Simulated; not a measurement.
# Scatterers in a linear Cu chain, part 6 of 6

Which defect blocks the current most, and in which spin?

DFT LDA, plane waves, PAW; relaxation of a chain's period (the session's first sound run).

So far, conductance of the junction (G₀): step 5 (transmission, 13 atoms, spin none) 0.658; step 8 (transmission, 13 atoms, spin collinear) 0.994. Also absolute moment (μB): step 7 (relaxation of the scattering region, 13 atoms, spin …) 10.1.

### Step 11. Transmission between the leads, 14 atoms, spin collinear

This step: DFT LDA, plane waves, PAW; transmission of a junction in a chain.

The transmission is computed for this geometry in the same way.

File input.yaml:

```yaml
crystal:
  lattice:
    - [7.5, 0.0, 0.0]
    - [0.0, 7.5, 0.0]
    - [0.0, 0.0, 30.1943090836]
  atoms:
    - { symbol: Cu, position: [0.5, 0.5, 0.0] }
    - { symbol: Cu, position: [0.5, 0.5, 0.073351849] }
    - { symbol: Cu, position: [0.5, 0.5, 0.146703697] }
    - { symbol: Cu, position: [0.5, 0.5, 0.220055546] }
    - { symbol: Cu, position: [0.5, 0.5, 0.2942837906] }
    - { symbol: Cu, position: [0.5, 0.5, 0.3690549278] }
    - { symbol: Cu, position: [0.5, 0.5, 0.4435463289], spin: 0.28 }
    - { symbol: Cu, position: [0.5, 0.5, 0.5564149974], spin: 0.28 }
    - { symbol: Cu, position: [0.5, 0.5, 0.6308894725] }
    - { symbol: Cu, position: [0.5, 0.5, 0.7057452144] }
    - { symbol: Cu, position: [0.5, 0.5, 0.779944454] }
    - { symbol: Cu, position: [0.5, 0.5, 0.853296303] }
    - { symbol: Cu, position: [0.5, 0.5, 0.926648151] }
    - { symbol: "N", position: [0.5, 0.5, 0.4999740086], spin: 0.77 }
magnetization:
  spin_polarized: true
kpoints:
  mp_grid: { grid: [1, 1, 4] }
scf:
  occupations: { method: fermi_dirac, width: 0.05 }
hamiltonian:
  xc: lda
output:
  transmission:
    e_range: [-2, 2]
    de: 0.035
    kmesh: [1, 1]
    reduced_basis: true
    leads: [[12, 0]]
  dos: { projected: true, e_range: [-4, 3] }
  write_potential: true
  write_density: true
  volumetric_format: npy
```

Launch:

```sh
dft run input.yaml --threads 4 --pin off --max-ram 8192MiB --backend cpu --events-out ev --progress --plain --runs-dir out
```

Numbers of over 12 decimals in the logs are rounded to 6 here.

The log of the run:

```text
[...]
Crystal: 14 atoms, lattice volume = 1698.430 Å³
Basis set: ecut = 420 eV, 33221 PW (Γ)
Bands: 152, of which v1, the nominal top of the filled ones, is band 126 counted from 1 (125 counted from 0)
Symmetry: 8 space group operations
[...]
k-points: 3 of 4 (time reversal used)
[...]
Starting moments: Σ|m| = 1.33 μB on 3 of 14 sites
[...]
SCF iter   1: F=—  HF=-85571.637618 eV  |F-HF|=—  |Δ(HF+E_count)|=         —  Δρ=4.07e-2 (↑3.73e-2 ↓4.07e-2)  dr2=7.32e1  dr2_m=2.14e-1  M=0.828 μB ∫|m|=1.198 μB  β_m=0.30  ethr=3.10e-3  ⟨swp⟩=8.0  Hψ=3903  notcnv=0
[...]
SCF iter  30: F=-85562.503252 eV  HF=-85562.503252 eV  |F-HF|=4.26e-8  |Δ(HF+E_count)|=   5.06e-9  Δρ=1.10e-6 (↑9.00e-7 ↓1.10e-6)  dr2=5.31e-8  dr2_m=2.52e-9  M=1.944 μB ∫|m|=2.368 μB  ethr=3.97e-11  ⟨swp⟩=11.8  Hψ=3468  notcnv=0
SCF 1 converged in 30 iterations: F = -85562.503252 eV  dr2 = 5.31e-8
[...]
transmission: 76 of 456 steps passed
transmission: 114 of 456 steps passed
[...]
transmission: 456 of 456 steps passed
SCF converged after 30 iterations
Magnetization: 1.9440 μB (126.9720 up, 125.0280 down)
Absolute magnetization: 2.3774 μB (∫|ρ↑−ρ↓|, with the PAW one-centre terms)
[...]
Per-site moments (μB) at R_I (Å): [(-0.019941, 0.913608), (-0.021660, 0.913608), (-0.021759, 0.913608), (-0.020645, 0.913608), (-0.011109, 0.924524), (0.054065, 0.927802), (0.285363, 0.702815), (0.285311, 0.702981), (0.054198, 0.927591), (-0.011143, 0.924163), (-0.020657, 0.913608), (-0.021748, 0.913608), (-0.021661, 0.913608), (0.775781, 0.702815)]
Free energy (F): -85562.503252 eV
[...]
Internal energy: -85562.343797 eV  (E = F + TS)
E sigma→0 (E₀):  -85562.423525 eV
Entropy (-TS):   -0.159455 eV (-11.390 meV/atom)
Fermi energy:    -3.601820 eV
[...]
--- Band table (eV; the first three rows and the last of 6) ---
  k-point 0 ↑: bands = [... 122 lower, -3.7519, -3.7375, -3.7375, -3.6987, -3.6987, -3.6917, -2.9383, -2.4455, ... 22 higher]
  k-point 1 ↑: bands = [... 122 lower, -3.7739, -3.7739, -3.7514, -3.6813, -3.6813, -3.5816, -3.0512, -2.3255, ... 22 higher]
  k-point 2 ↑: bands = [... 122 lower, -3.8361, -3.8361, -3.7512, -3.6716, -3.6716, -3.4789, -3.1681, -2.2081, ... 22 higher]
  k-point 2 ↓: bands = [... 122 lower, -3.7666, -3.7325, -3.7325, -3.3642, -3.1338, -2.8183, -2.8183, -2.1139, ... 22 higher]
--- Transmission ---
  basis      : 497 plane waves across, 38 finite elements along
  points     : 1, standing for a mesh of 1 x 1
[...]
filled         : 55.4 meV over the level at which it is neutral
    channels       : 1.000000e0 up, 1.000000e0 down
[...]
junction   : crystal 0 to crystal 0, 0.41 to 28.39 Å
    transmission   : 5.234241e-1 up, 8.502718e-1 down
[...]
conductance    : 1.0033e14 S/m² at 300 K (1.0376e14 on every other energy)
[...]
resistance     : 2.4749e-3 Ω µm² beyond half of each lead's own
```

Elapsed: 1.8 min, on 4 threads of Intel Xeon 6975P-C (Granite Rapids), shared host; peak memory 4.3 GiB; 6.6 min of CPU time.

Numbers from this step:

- energy at zero smearing: -85562.4235 eV
- total moment: 1.944 μB
- absolute moment: 2.377 μB
- transmission at the energy nearest the Fermi level, spin up: 0.5234
- transmission at the energy nearest the Fermi level, spin down: 0.8503
- step of the lead's Hamiltonian: 16.7 meV
- conductance of the junction: 0.7284 G₀

The transmission by energy, zero at the Fermi level:

```
energy (eV)  spin up  spin down
      -2.00    0.586      0.995
      -1.90    0.391      0.971
      -1.79    0.625      0.846
      -1.69     1.04      0.807
      -1.58    0.886      0.709
      -1.48    0.633      0.461
      -1.37    0.568      0.299
      -1.23    0.822      0.295
      -1.12     1.55       1.35
      -1.02     2.11       1.47
      -0.98     2.14       1.50
      -0.92     2.04       1.53
      -0.81     1.76       1.45
      -0.70     1.55       1.25
      -0.60     1.52       1.10
      -0.49     1.66       1.05
      -0.39     1.98       1.04
      -0.28     2.59       1.03
      -0.25     2.69       1.02
      -0.18     2.24       1.01
      -0.07     2.54      0.892
      -0.01    0.523      0.850
       0.07    0.474      0.801
       0.17    0.412      0.722
       0.28    0.364      0.645
       0.38    0.327      0.577
       0.48    0.299      0.519
       0.59    0.278      0.472
       0.69    0.260      0.432
       0.80    0.246      0.400
       0.91    0.234      0.373
       1.01    0.223      0.350
       1.11    0.214      0.331
       1.22    0.206      0.314
       1.36    0.196      0.295
       1.47    0.189      0.282
       1.57    0.183      0.271
       1.68    0.177      0.260
       1.78    0.171      0.250
       1.89    0.165      0.240
       1.99    0.160      0.231
```

Table of open channels of the lead by energy, zero at the Fermi level:

```
energy (eV)  spin up  spin down
     -2.000        3          3
     -1.895        3          3
     -1.790        3          3
     -1.685        3          3
     -1.615        3          3
     -1.510        3          3
     -1.405        3          3
     -1.300        3          3
     -1.195        4          4
     -1.090        4          4
     -0.985        6          6
     -0.915        6          6
     -0.810        6          6
     -0.705        6          6
     -0.600        6          6
     -0.495        4          4
     -0.390        4          4
     -0.285        4          4
     -0.215        4          4
     -0.110        3          3
     -0.005        1          1
      0.100        1          1
      0.205        1          1
      0.310        1          1
      0.415        1          1
      0.485        1          1
      0.590        1          1
      0.695        1          1
      0.800        1          1
      0.905        1          1
      1.010        1          1
      1.115        1          1
      1.185        1          1
      1.290        1          1
      1.395        1          1
      1.500        1          1
      1.605        1          1
      1.710        1          1
      1.815        1          1
      1.885        1          1
```

Projected DOS an atom over height of the atomic layer and energy from the Fermi level. Layers: Cu Cu Cu Cu Cu Cu Cu N Cu Cu Cu Cu Cu Cu (hydrogen named only where alone); broadened by a Gaussian of 0.15 eV, since few k-points sample the long cell.

Ten even steps from '0' (0.0 states/eV) to '9' (10.7 states/eV), each cell a mean:
```
00000000000000
00000000000000
00000002000000
00000002000000
00000000000000
10100000000010
22332101012332
44474301034744
78688800088868
87869910199687
54444510154444
22222320232222
12223260623222
22222170712222
11110030300111
00000020200000
00000020200000
00000010100000
00000011100000
00000000000000
00000000000000
00000012100000
```
Columns: height of the atomic layer (Å) from 0 to 28.0 (not evenly spaced); rows upwards: energy from the Fermi level (eV) from -3.98 to 1.47.

Site moment by atom:

```
atom  site moment (μB)
 Cu1            -0.020
 Cu2            -0.022
 Cu3            -0.022
 Cu4            -0.021
 Cu5            -0.011
 Cu6             0.054
 Cu7             0.285
 Cu8             0.285
 Cu9             0.054
Cu10            -0.011
Cu11            -0.021
Cu12            -0.022
Cu13            -0.022
 N14             0.776
```

The conductance is 0.728 G₀, with 1 spin-up and 1 spin-down channels open in the lead. The lead's Hamiltonian steps by 16.7 meV, which the program lets pass, though it counts in the error estimate. The largest term of the program's error estimate is 35 %.

### Step 12. A repeat with changed settings

This step: DFT LDA, plane waves, PAW; transmission of a junction in a chain; changed: kpoints.mp_grid.grid = [1, 1, 2].

System of this step: linear Cu chain, one Cu replaced by Te. The cell holds 13 atoms: 12 Cu and 1 Te. Its edges and angles: a = 7.500 Å, b = 7.500 Å, c = 28.901 Å, α = 90.0°, β = 90.0°, γ = 90.0°. Regions: held atoms, 7 atoms (7 Cu); free atoms, 6 atoms (5 Cu and 1 Te). Vacuum lies along a and b. The structure's axis is c.

The atoms of the transmission run (one Cu replaced by Te) are kept and the input is varied, to see whether the result depends on it. The ELF is not written this time.

input.yaml, the sections that differ from step 11:

```yaml
crystal:
  lattice:
    - [7.5, 0.0, 0.0]
    - [0.0, 7.5, 0.0]
    - [0.0, 0.0, 28.9005090836]
  atoms:
    - { symbol: Cu, position: [0.5, 0.5, 2.0e-10] }
    - { symbol: Cu, position: [0.5, 0.5, 0.0766356187] }
    - { symbol: Cu, position: [0.5, 0.5, 0.1532712372] }
    - { symbol: Cu, position: [0.5, 0.5, 0.2299068557] }
    - { symbol: Cu, position: [0.5, 0.5, 0.3061245245] }
    - { symbol: Cu, position: [0.5, 0.5, 0.3820640071] }
    - { symbol: Te, position: [0.5, 0.5, 0.46203663] }
    - { symbol: Cu, position: [0.5, 0.5, 0.5420118509] }
    - { symbol: Cu, position: [0.5, 0.5, 0.6179503798] }
    - { symbol: Cu, position: [0.5, 0.5, 0.6941837277] }
    - { symbol: Cu, position: [0.5, 0.5, 0.7700931442] }
    - { symbol: Cu, position: [0.5, 0.5, 0.8467287627] }
    - { symbol: Cu, position: [0.5, 0.5, 0.9233643812] }
kpoints:
  mp_grid: { grid: [1, 1, 2] }
# scf, hamiltonian, output: as in step 11
# magnetization: removed
```

The log of the run:

```text
[...]
Crystal: 13 atoms, lattice volume = 1625.654 Å³
Basis set: ecut = 420 eV, 31777 PW (Γ)
Bands: 147, of which v1, the nominal top of the filled ones, is band 122 counted from 1 (121 counted from 0)
Symmetry: 8 space group operations
[...]
k-points: 2
[...]
SCF iter   1: F=—  HF=-85464.412383 eV  |F-HF|=—  |Δ(HF+E_count)|=         —  Δρ=1.10e-2  dr2=5.77e0  ethr=1.77e-3  ⟨swp⟩=7.0  Hψ=1237  notcnv=0  defer=16
[...]
SCF iter  21: F=-85464.305502 eV  HF=-85464.305502 eV  |F-HF|=2.52e-8  |Δ(HF+E_count)|=   4.26e-8  Δρ=2.22e-6  dr2=9.38e-8  ethr=4.10e-11  ⟨swp⟩=11.5  Hψ=1135  notcnv=0
SCF 1 converged in 21 iterations: F = -85464.305502 eV  dr2 = 9.38e-8
[...]
transmission: 36 of 216 steps passed
transmission: 72 of 216 steps passed
[...]
transmission: 216 of 216 steps passed
[...]
SCF converged after 21 iterations
Free energy (F): -85464.305502 eV
[...]
Internal energy: -85464.075470 eV  (E = F + TS)
E sigma→0 (E₀):  -85464.190486 eV
Entropy (-TS):   -0.230032 eV (-17.695 meV/atom)
Fermi energy:    -3.446926 eV
[...]
--- Band table (eV) ---
  k-point 0: bands = [... 118 lower, -3.5752, -3.5752, -3.5210, -3.4738, -3.4738, -3.3198, -2.2377, -1.7431, ... 21 higher]
  k-point 1: bands = [... 118 lower, -3.6182, -3.6182, -3.6158, -3.4603, -3.4603, -2.9971, -2.6161, -1.3413, ... 21 higher]
--- Transmission ---
  basis      : 497 plane waves across, 36 finite elements along
  points     : 1, standing for a mesh of 1 x 1
[...]
filled         : 35.3 meV over the level at which it is neutral
    channels       : 1.000000e0 a spin
[...]
junction   : crystal 0 to crystal 0, 0.41 to 27.10 Å
    transmission   : 6.506884e-1 a spin
[...]
conductance    : 9.1840e13 S/m² at 300 K (9.1845e13 on every other energy)
[...]
resistance     : 4.7755e-3 Ω µm² beyond half of each lead's own
```

Wall time 33 s (4 threads); peak memory 2.4 GiB.

Residual by cycle:

cycle, log10 residual and a bar from the least value:
```
        1        0.8 ##############################
        3       -0.8 ########################
        5       -1.1 #######################
        6       -1.7 #####################
        8       -2.3 ##################
       10       -3.2 ###############
       12       -3.8 ############
       14       -5.4 ######
       16       -5.8 #####
       17       -6.0 ####
       19       -6.6 ##
       21       -7.0
```

The run finished with changed settings (kpoints.mp_grid.grid = [1, 1, 2]); it serves as a test.

### Step 13. Outcome

```yaml
conductance_of_the_perfect_wire: 1.13 G₀
conductance_one_cu_replaced_by_te: 0.658 G₀
thermopower_one_cu_replaced_by_te: 14.6 μV/K
conductance_two_cu_replaced_by_re_3_periods_apart: 0.994 G₀
thermopower_two_cu_replaced_by_re_3_periods_apart: -0.0187 μV/K
conductance_n_set_into_the_chain: 0.728 G₀
```

What this shows: Summed over the computed window, 31 % of the lead's open channels pass the defect; the conductance at 300 K is 0.658 G₀. With one Cu replaced by Te, 55 % of the conductance of that run's own lead (1.20 G₀) is left. With two Cu replaced by Re, 3 periods apart, 62 % of the conductance of that run's own lead (1.60 G₀) is left, but 88 % of the perfect wire's own run (1.13 G₀): the two leads differ, so the share is not well defined. With N set into the chain, 67 % of the conductance of that run's own lead (1.08 G₀) is left. A plain interpolation of the computed T(E) gives 0.775 G₀ for that run; the program's 0.728 G₀ comes from its own average, which also places band edges between the computed energies. Transport is coherent and elastic here: the atoms are frozen, so scattering by vibrations plays no part. In 1 junction run the lead taken from the cell conducts 1.60 G₀ against 1.13 G₀ for the perfect chain's own run, a sign of another magnetic state or a shifted level there. Spin-orbit coupling is left out, which matters for the bands of heavy atoms. No search over magnetic orders was made; another may lie lower. In 1 run the program finds the step of the lead's Hamiltonian too large, so longer leads may change the transmission. One term of the program's error estimate for a conductance, of a junction or of the perfect wire, reaches 37 % in this session. Conductances of a perfect chain off the multiples of half a G0 come from band edges within the thermal window; the square box also splits pairs of bands that an isolated chain keeps degenerate, which moves such edges. The lead's cell of one atom keeps the chain straight and evenly spaced; a zigzag or dimerised form may lie lower.

[Logs are printed without paths, hosts, clocks, repeated set-up lines and the standing remarks that a program may print on its own settings, such as how far it seeks lower states.]

[Hosts, paths, dates, database ids (printed as entryN), source tags and the programs' standing remarks are cut or masked in the printed files.]
